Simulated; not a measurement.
# Simulated STM of Au(210), part 2 of 4

What would an STM show on Au(210) at several biases?

Plane-wave DFT, PBE-D3(BJ), built-in PAW (the session's first sound run).

So far, work function, upper face (eV): step 2 (relaxing the slab) 5.06.

### 3. Images and spectra

This step: plane-wave DFT, PBE-D3(BJ), built-in PAW; Tersoff-Hamann images.

In the Tersoff-Hamann model the current follows the density of the states between the Fermi level and the bias, at the tip's place. That density is a faint tail, so the mesh is dense, empty bands are added and converged tightly, and narrow windows give the spectrum.

input.yaml

```yaml
crystal:
  lattice:
    - [4.08, 0.0, 0.0]
    - [-2.04, 4.56157867, 0.0]
    - [0.0, 0.0, 25.2108416134]
  atoms:
    - { symbol: Au, position: [0.1, 0.2, 0.3371565349] }
    - { symbol: Au, position: [0.8, 0.6, 0.3733439716] }
    - { symbol: Au, position: [0.5, 0.0, 0.4095314083] }
    - { symbol: Au, position: [0.2034224254, 0.4055942536, 0.4475020841] }
    - { symbol: Au, position: [0.9050074036, 0.8082211591, 0.4850066782] }
    - { symbol: Au, position: [0.6020358164, 0.2017358402, 0.5215636908] }
    - { symbol: Au, position: [0.3015001266, 0.6006314241, 0.556569815] }
    - { symbol: Au, position: [0.0116156481, 0.0184616086, 0.5978700912] }
    - { symbol: Au, position: [0.7060896153, 0.4064991286, 0.6362317129] }
    - { symbol: Au, position: [0.402162786, 0.7989486998, 0.6623925358] }
kpoints:
  mp_grid: { grid: [16, 14, 1] }
hamiltonian:
  xc: pbe
  dispersion: d3bj
scf:
  occupations: { method: fermi_dirac, width: 0.05 }
  convergence: { dr2_threshold: 1.0e-09 }
  n_extra_bands: 22
efield:
  axis: 3
  dipole_correction: true
  ramp_position: 0.97
  ramp_width: 0.06
output:
  band_densities:
    - { e_range: [-0.2, 0] }
    - { e_range: [-0.7, 0] }
    - { e_range: [-1.5, 0] }
    - { e_range: [0, 0.2] }
    - { e_range: [0, 0.7] }
    - { e_range: [0, 1.5] }
    - { e_range: [-2.0, -1.8] }
    - { e_range: [-1.8, -1.6] }
    - { e_range: [-1.6, -1.4] }
    - { e_range: [-1.4, -1.2] }
    - { e_range: [-1.2, -1.0] }
    - { e_range: [-1.0, -0.8] }
    - { e_range: [-0.8, -0.6] }
    - { e_range: [-0.6, -0.4] }
    - { e_range: [-0.4, -0.2] }
    - { e_range: [0.2, 0.4] }
    - { e_range: [0.4, 0.6] }
    - { e_range: [0.6, 0.8] }
    - { e_range: [0.8, 1.0] }
    - { e_range: [1.0, 1.2] }
    - { e_range: [1.2, 1.4] }
    - { e_range: [1.4, 1.6] }
    - { e_range: [1.6, 1.8] }
    - { e_range: [1.8, 2.0] }
  band_residual_tolerance: 0.0001
  dos: { projected: true, e_range: [-5, 4] }
  write_potential: true
  write_density: true
  volumetric_format: npy
```

Run with:

```console
dft run input.yaml --threads 4 --pin off --max-ram 6144MiB --backend cpu --events-out ev --progress --plain --runs-dir out
```

Numbers of over 12 decimals in the logs are rounded to 6 here.

The log of the run:

```text
[...]
Crystal: 10 atoms, lattice volume = 469.205 Å³
Basis set: ecut = 420 eV, 9201 PW (Γ)
Bands: 117, of which v1, the nominal top of the filled ones, is band 95 counted from 1 (94 counted from 0)
Symmetry: 1 space group operations
[...]
k-points: 114 of 224 (time reversal used)
[...]
SCF iter   1: F=—  HF=-131495.911782 eV  |F-HF|=—  |Δ(HF+E_count)|=         —  Δρ=2.53e-3  dr2=4.15e-1  ethr=1.77e-3  p=-0.004 e·Å  D=-1.53e-3 V/Å  ΔV_dip=0.04 eV  dr2_dipole=2.31e-3  V_vac-E_F(+/−)=4.60/4.56 eV  ⟨swp⟩=7.1  Hψ=55205  notcnv=0  defer=737
[...]
SCF iter   9: F=-131495.901637 eV  HF=-131495.901637 eV  |F-HF|=4.07e-10  |Δ(HF+E_count)|=   7.74e-9  Δρ=3.02e-7  dr2=4.83e-10  ethr=1.00e-12  p=-0.008 e·Å  D=-2.99e-3 V/Å  ΔV_dip=0.08 eV  dr2_dipole=6.81e-12  V_vac-E_F(+/−)=5.03/4.96 eV  ⟨swp⟩=22.1  Hψ=65446  notcnv=0
SCF 1 converged in 9 iterations: F = -131495.901637 eV  dr2 = 4.83e-10
[...]
WARN: The output density's exchange-correlation potential varies sharply where the density is thin. Do not read a vacuum level from v_tot or v_xc, or from such a field of the output density. On a cell that repeats whose density bears no net charge and no dipole along the vacuum's axis use v_es (v_loc + v_h of the components); under efield.dipole_correction with no amplitude use v_es + v_field, which holds any externa [...]
SCF converged after 9 iterations
Free energy (F): -131495.901637 eV
[...]
Internal energy: -131495.878942 eV  (E = F + TS)
E sigma→0 (E₀):  -131495.890290 eV
Entropy (-TS):   -0.022695 eV (-2.269 meV/atom)
Fermi energy:    4.239505 eV
Dipole field:    D = -0.002996 V/Å  (p = -0.007768 e·Å, saw-weighted, corrected)
Work function:   Φ+ = 5.0326 eV   Φ− = 4.9571 eV
[...]
--- Band table (eV; the first three rows and the last of 114) ---
  k-point 0: bands = [... 91 lower, 2.7195, 2.7933, 3.3885, 5.1699, 6.0540, 6.5156, 7.0007, 7.3887, ... 18 higher]
  k-point 1: bands = [... 91 lower, 2.6861, 2.8110, 3.4072, 5.1309, 5.4138, 6.1948, 7.1559, 7.6290, ... 18 higher]
  k-point 2: bands = [... 91 lower, 2.6911, 2.8182, 3.4601, 4.4222, 5.0968, 5.6138, 6.7021, 7.6751, ... 18 higher]
  k-point 113: bands = [... 91 lower, 2.6187, 3.0059, 3.1149, 3.8107, 4.4547, 4.5730, 5.7156, 5.8683, ... 18 higher]
--- Band densities, each state counted as filled ---
  window                                       electrons  max residual (eV)  cut levels
  e_range: [-0.2, 0]                            0.589286             4.2e-6           0
  e_range: [-0.7, 0]                            2.196429             4.2e-6           0
  e_range: [-1.5, 0]                            5.098214             4.2e-6           0
  e_range: [0, 0.2]                             0.553571             3.8e-5           0
  e_range: [0, 0.7]                             2.026786             4.8e-5           0
  e_range: [0, 1.5]                             4.669643             4.8e-5           0
  e_range: [-2, -1.8]                           5.276786             2.0e-6           0
  e_range: [-1.8, -1.6]                         3.803571             2.0e-6           0
  e_range: [-1.6, -1.4]                         1.660714             1.8e-6           0
  e_range: [-1.4, -1.2]                         0.758929             1.8e-6           0
  e_range: [-1.2, -1]                           0.553571             1.8e-6           0
  e_range: [-1, -0.8]                           0.616071             2.1e-6           0
  e_range: [-0.8, -0.6]                         0.553571             2.0e-6           0
  e_range: [-0.6, -0.4]                         0.767857             2.1e-6           0
  e_range: [-0.4, -0.2]                         0.625000             2.1e-6           0
  e_range: [0.2, 0.4]                           0.571429             4.8e-5           0
  e_range: [0.4, 0.6]                           0.651786             4.6e-5           0
  e_range: [0.6, 0.8]                           0.535714             3.4e-5           0
  e_range: [0.8, 1]                             0.571429             3.4e-5           0
  e_range: [1, 1.2]                             0.732143             3.5e-5           0
  e_range: [1.2, 1.4]                           0.732143             3.5e-5           0
  e_range: [1.4, 1.6]                           0.625000             3.5e-5           0
  e_range: [1.6, 1.8]                           0.767857             3.4e-5           0
  e_range: [1.8, 2]                             0.723214             3.2e-5           0
```

Elapsed: 2 min, on 4 threads of Intel Xeon 6975P-C (Granite Rapids), shared host; peak memory 5.9 GiB; 7.8 min of CPU time.

Numbers from this step:

```
energy at zero smearing        : -131495.8903 eV
work function, upper face      : 5.033 eV
work function, lower face      : 4.957 eV
dipole along the normal        : -0.007768 e·Å
decay constant at -0.2 V       : 1.227 Å⁻¹
decay constant at -0.7 V       : 1.232 Å⁻¹
decay constant at -1.5 V       : 1.245 Å⁻¹
decay constant at +0.2 V       : 1.229 Å⁻¹
decay constant at +0.7 V       : 1.231 Å⁻¹
decay constant at +1.5 V       : 1.076 Å⁻¹
step between the vacuum levels : 0.07552 eV
```

Tip height over the top atom over a1 and a2. Constant current at the density 2.281e-05 e/Å^3, sample bias +0.7 V.

Values in Å, 12 rows by 16 columns, each cell a mean:
```
3.42 3.46 3.50 3.55 3.60 3.63 3.66 3.67 3.66 3.64 3.61 3.57 3.52 3.47 3.43 3.41
3.47 3.52 3.56 3.61 3.65 3.67 3.69 3.69 3.68 3.65 3.62 3.57 3.52 3.48 3.46 3.45
3.52 3.56 3.60 3.64 3.67 3.69 3.69 3.69 3.66 3.63 3.59 3.55 3.51 3.48 3.47 3.48
3.53 3.57 3.61 3.64 3.66 3.67 3.67 3.65 3.63 3.59 3.55 3.52 3.49 3.47 3.48 3.50
3.52 3.55 3.58 3.60 3.61 3.61 3.60 3.58 3.55 3.52 3.49 3.47 3.46 3.45 3.47 3.49
3.49 3.51 3.52 3.53 3.54 3.53 3.52 3.51 3.49 3.47 3.45 3.44 3.43 3.44 3.45 3.46
3.42 3.42 3.43 3.43 3.43 3.43 3.42 3.42 3.42 3.41 3.41 3.41 3.41 3.41 3.41 3.41
3.36 3.35 3.35 3.35 3.35 3.36 3.37 3.38 3.39 3.40 3.40 3.40 3.40 3.39 3.38 3.37
3.29 3.28 3.27 3.28 3.31 3.33 3.36 3.39 3.41 3.42 3.43 3.42 3.40 3.38 3.35 3.32
3.28 3.26 3.27 3.29 3.33 3.37 3.41 3.44 3.46 3.47 3.47 3.45 3.43 3.39 3.35 3.31
3.30 3.30 3.33 3.37 3.42 3.47 3.50 3.53 3.55 3.55 3.53 3.50 3.47 3.42 3.37 3.33
3.35 3.37 3.41 3.46 3.51 3.55 3.58 3.60 3.61 3.60 3.58 3.54 3.50 3.45 3.40 3.36
```
Columns: a1 from 0 to 0.967; rows upwards: a2 from 0 to 0.944.

Tip height over the top atom over a1 and a2. Constant current at the density 6.795e-06 e/Å^3, sample bias -0.2 V.

Ten even steps from '_' (3.21 Å) to '@' (3.72 Å):
```
======++++****######%%%%%%%%@@@@%%%%%%%%######****++++======
++++++****####%%%%%%@@@@@@@@@@@@@@@@%%%%%%####****++++++++++
++****####%%%%%%@@@@@@@@@@@@@@@@@@@@@@%%%%####******++++++++
****####%%%%%%@@@@@@@@@@@@@@@@@@@@@@%%%%######******++++++**
****####%%%%%%@@@@@@@@@@@@@@@@@@%%%%%%######******++++++****
****####%%%%%%%%@@@@@@@@@@%%%%%%%%######******++++++++++++**
******######%%%%%%%%%%%%%%########******++++++++====++++++++
++++********############********++++++++==================++
====++++++++++++++++++++++++++========------------------====
----====================--------------::::::::::::::--------
::::::::::::::::::::::::::::::::::::::::::::::::::::::::::::
..................................::::::::::::::............
____________________..........::::::::::::::::::::........__
__________________......::::::::------------::::::::......__
______________....::::--------==============------::::......
............::::----======++++++++++++++++++======----::::..
::::::::::----====++++**********####********++++====------::
------======++++****########%%%%%%%%######******++++====----
```
Columns: a1 from 0 to 0.967; rows upwards: a2 from 0 to 0.944.

Tip height over the top atom over a1 and a2. Constant current at the density 2.843e-05 e/Å^3, sample bias -0.7 V.

Values in Å, 12 rows by 16 columns, each cell a mean:
```
3.48 3.50 3.54 3.58 3.61 3.64 3.66 3.67 3.67 3.65 3.63 3.59 3.56 3.52 3.49 3.47
3.53 3.56 3.59 3.63 3.66 3.69 3.70 3.70 3.69 3.67 3.64 3.61 3.57 3.54 3.52 3.51
3.56 3.59 3.63 3.66 3.68 3.70 3.70 3.70 3.68 3.65 3.62 3.59 3.55 3.53 3.52 3.53
3.56 3.59 3.62 3.65 3.66 3.67 3.67 3.66 3.64 3.61 3.58 3.55 3.52 3.51 3.51 3.53
3.52 3.55 3.57 3.59 3.60 3.60 3.59 3.58 3.55 3.53 3.50 3.48 3.47 3.47 3.48 3.50
3.47 3.49 3.51 3.52 3.52 3.52 3.51 3.49 3.47 3.45 3.43 3.42 3.41 3.42 3.43 3.45
3.38 3.39 3.40 3.40 3.40 3.39 3.39 3.38 3.37 3.36 3.36 3.36 3.36 3.36 3.37 3.37
3.31 3.31 3.31 3.31 3.31 3.31 3.32 3.32 3.33 3.33 3.33 3.33 3.33 3.32 3.32 3.32
3.26 3.24 3.24 3.25 3.26 3.28 3.31 3.33 3.34 3.35 3.35 3.35 3.34 3.32 3.30 3.28
3.26 3.25 3.26 3.27 3.30 3.34 3.37 3.39 3.41 3.42 3.42 3.40 3.38 3.35 3.32 3.29
3.33 3.33 3.35 3.38 3.42 3.45 3.48 3.51 3.52 3.52 3.51 3.49 3.46 3.42 3.38 3.35
3.40 3.41 3.44 3.47 3.51 3.55 3.58 3.59 3.60 3.59 3.57 3.55 3.51 3.47 3.44 3.41
```
Columns: a1 from 0 to 0.967; rows upwards: a2 from 0 to 0.944.

Tip height over the top atom over a1 and a2. Constant current at the density 4.543e-05 e/Å^3, sample bias -1.5 V.

Ten even steps from '0' (3.26 Å) to '9' (3.70 Å):
```
445556677888889988887776655444
556667788899999999888776665555
666778889999999999888776665555
667788899999999999887776665566
667788899999999988877666555566
667778888999888877766655555556
566777778888777766655554444555
555666666666666555444444444445
444555555555544443333333333334
333333333333333322222222222233
222222222222222222222222222222
111111111111111111111111111111
000000000001111122222221111110
000000000111222223333222211110
000000111222333444444333322111
111112223344455555555544333221
222233344556666666666655443332
333444556677778887777666554433
```
Columns: a1 from 0 to 0.967; rows upwards: a2 from 0 to 0.944.

Density over a1 and a2. Constant height 3.5 Å over the top atom, sample bias +0.7 V.

Ten even steps from '_' (1.35 × 1e-5 e/Å³) to '@' (3.84 × 1e-5 e/Å³):
```
..::::::----==++++**####%%%%%%%%%%####****++====----::::....
::::----==++++**####%%%%@@@@@@@@%%%%####**++====----::::::::
----====++****##%%%%@@@@@@@@@@@@@@%%####**++====------::::::
--====++****##%%%%@@@@@@@@@@@@@@%%####**++++==--------------
====++++**####%%%%@@@@@@@@@@%%%%####**++++====--------------
====++++**######%%%%%%%%%%######**++++====------------------
====++++++******######********++++====--------::::::::------
--========++++++++++++++++========------::::::::::::::::----
------------==========----------::::::::::::::::::::::::::::
::::::::::::::::::::::::::::::::::::::::::::::::::::::::::::
............................................................
..__________________........................................
______________________............::::::::::............____
____________________........::::::::::::::::::::......______
________________......::::::::------------::::::::......____
____________......::::------============------::::......____
______......::::----======++++++++++++++====----::::......__
........::::----==++++******######******++++==----::::......
```
Columns: a1 from 0 to 0.967; rows upwards: a2 from 0 to 0.944.

Table of local density of states 4 A over the top atom by energy, zero at the Fermi level; values in e/(Å³ eV):

```csv
energy (eV),mean over the cell,over Au (atom 10)
-1.90,5.5e-6,1.0e-5
-1.70,4.4e-6,9.7e-6
-1.50,2.3e-6,3.6e-6
-1.30,2.3e-6,3.5e-6
-1.10,1.8e-6,2.8e-6
-0.90,7.5e-6,1.1e-5
-0.70,1.4e-5,2.1e-5
-0.50,1.5e-5,2.2e-5
-0.30,1.4e-5,2.3e-5
-0.10,1.0e-5,1.6e-5
0.10,1.1e-5,1.8e-5
0.30,5.9e-6,9.3e-6
0.50,1.3e-5,2.0e-5
0.70,8.7e-6,1.2e-5
0.90,3.1e-5,4.4e-5
1.10,4.4e-5,6.2e-5
1.30,6.5e-5,9.3e-5
1.50,5.0e-5,7.6e-5
1.70,9.9e-5,1.5e-4
1.90,5.3e-5,9.5e-5
```

States from 0 to 0.7 eV. Table of planar mean of the window's density by height over the top atom:

```csv
height over the top atom (Å),planar mean of the window's density (e/Å³)
1.50,0.00223
1.75,0.00133
2.00,7.7e-4
2.25,4.4e-4
2.50,2.5e-4
2.75,1.4e-4
3.00,7.6e-5
3.25,4.2e-5
3.50,2.3e-5
3.75,1.2e-5
4.00,6.7e-6
4.25,3.6e-6
4.50,1.9e-6
4.75,1.0e-6
5.00,5.6e-7
5.25,3.0e-7
5.50,1.6e-7
5.75,8.6e-8
6.00,4.6e-8
6.25,2.5e-8
6.50,1.3e-8
6.75,7.1e-9
7.00,3.7e-9
```

Projected DOS per atom over height of the atomic layer and energy from the Fermi level. Layers: Au Au Au Au Au Au Au Au Au Au from below.

Ten even steps from '0' (0.08 states/eV) to '9' (4.19 states/eV), each cell a mean:
```
0000000000
0000000000
0000000000
0000000000
0000000000
0000000000
0000000000
0000000000
0000000000
0000000000
0000000000
0000000000
0000000000
2221111223
8655665568
9645335468
7443444466
6553443555
6534333354
6655554456
3564564555
2555446654
```
Columns: height of the atomic layer (Å) from 8.5 to 16.7 (not evenly spaced); rows upwards: energy from the Fermi level (eV) from -4.97 to 3.92.

Band density in the ca plane at fractional y = 0.000, with atoms of Au within 0.2 Å of it.

Ten steps, logarithmic in the rise over the least value, from '0' (0.00 × 1e-2 Å⁻³) to '9' (2.08 × 1e-2 Å⁻³), each cell a mean:
```
01234666544334445666544568985443322100000000
00134566554444445555544567765444432110000000
00123455544556654444444556654555543210000000
00112344444677765445555555444556654210000000
00012233334689865445665544434456654321000000
00011233334699865445665544333456654321000000
00012334434788765445665554444566654310000000
00123445444567655444555555554556543210000000
00123556554455554555444566765455443210000000
01134566654344445566544568885444332100000000
01234666544333445676544468985433322100000000
```
Columns run along c (16.0 Å, from fractional 0.23 to 0.86 of the cell), rows up along a (4.1 Å). Atoms in or near the plane, at fractional coordinates: Au at (0.41, 0.50), Au at (0.60, 0.01).

Band density in the ca plane at fractional y = 0.000, with atoms of Au within 0.2 Å of it.

Values in units of 1e-2 Å⁻³, 6 rows by 16 columns, each cell a mean:
```
0.1 0.5 1.4 0.7 0.4 0.6 1.1 0.7 1.0 3.6 1.2 0.5 0.2 0.0 0.0 0.0
0.0 0.3 0.8 0.6 1.4 1.1 0.6 0.7 0.7 1.0 0.7 1.0 0.5 0.1 0.0 0.0
0.0 0.1 0.3 0.6 4.4 2.6 0.6 1.0 0.7 0.4 0.5 1.4 0.8 0.1 0.0 0.0
0.0 0.1 0.4 0.6 3.6 2.4 0.6 1.0 0.7 0.4 0.6 1.3 0.7 0.1 0.0 0.0
0.0 0.3 1.0 0.7 0.9 0.8 0.7 0.7 0.8 1.5 0.8 0.8 0.4 0.1 0.0 0.0
0.1 0.6 1.5 0.7 0.3 0.5 1.2 0.7 0.9 4.6 1.2 0.4 0.2 0.0 0.0 0.0
```
Columns run along c (16.0 Å, from fractional 0.23 to 0.86 of the cell), rows up along a (4.1 Å). Atoms in or near the plane, at fractional coordinates: Au at (0.41, 0.50), Au at (0.60, 0.01).

Band density in the ca plane at fractional y = 0.000, with atoms of Au within 0.2 Å of it.

Values in Å⁻³, 6 rows by 16 columns, each cell a mean:
```
0.00 0.01 0.03 0.01 0.01 0.01 0.02 0.01 0.02 0.12 0.04 0.01 0.00 0.00 0.00 0.00
0.00 0.00 0.01 0.01 0.03 0.02 0.01 0.01 0.01 0.02 0.02 0.02 0.01 0.00 0.00 0.00
0.00 0.00 0.01 0.01 0.11 0.06 0.01 0.02 0.01 0.01 0.01 0.03 0.01 0.00 0.00 0.00
0.00 0.00 0.01 0.01 0.09 0.06 0.01 0.02 0.01 0.01 0.01 0.03 0.01 0.00 0.00 0.00
0.00 0.01 0.02 0.01 0.02 0.02 0.01 0.01 0.02 0.04 0.02 0.02 0.01 0.00 0.00 0.00
0.00 0.01 0.03 0.02 0.01 0.01 0.02 0.01 0.02 0.14 0.04 0.01 0.00 0.00 0.00 0.00
```
Columns run along c (16.0 Å, from fractional 0.23 to 0.86 of the cell), rows up along a (4.1 Å). Atoms in or near the plane, at fractional coordinates: Au at (0.41, 0.50), Au at (0.60, 0.01).

By hand: a state at energy E under a flat barrier decays with κ = 0.512 √(barrier in eV) Å⁻¹. For the window at +0.2 V the mean barrier is 5.03 − (+0.10) = 4.93 eV, so κ = 1.14 Å⁻¹ for states at the zone centre; the fit gives 1.23 Å⁻¹. It is larger, as for states with momentum along the surface, which decay faster.

Over the biases and setpoints the corrugation runs from 0.44 to 0.50 Å.

(Continued in part 3 of 4.)

[Logs are printed without paths, hosts, clocks, repeated set-up lines and the standing remarks that a program may print on its own settings, such as how far it seeks lower states.]

[Hosts, paths, dates, database ids (printed as entryN), source tags and the programs' standing remarks are cut or masked in the printed files.]
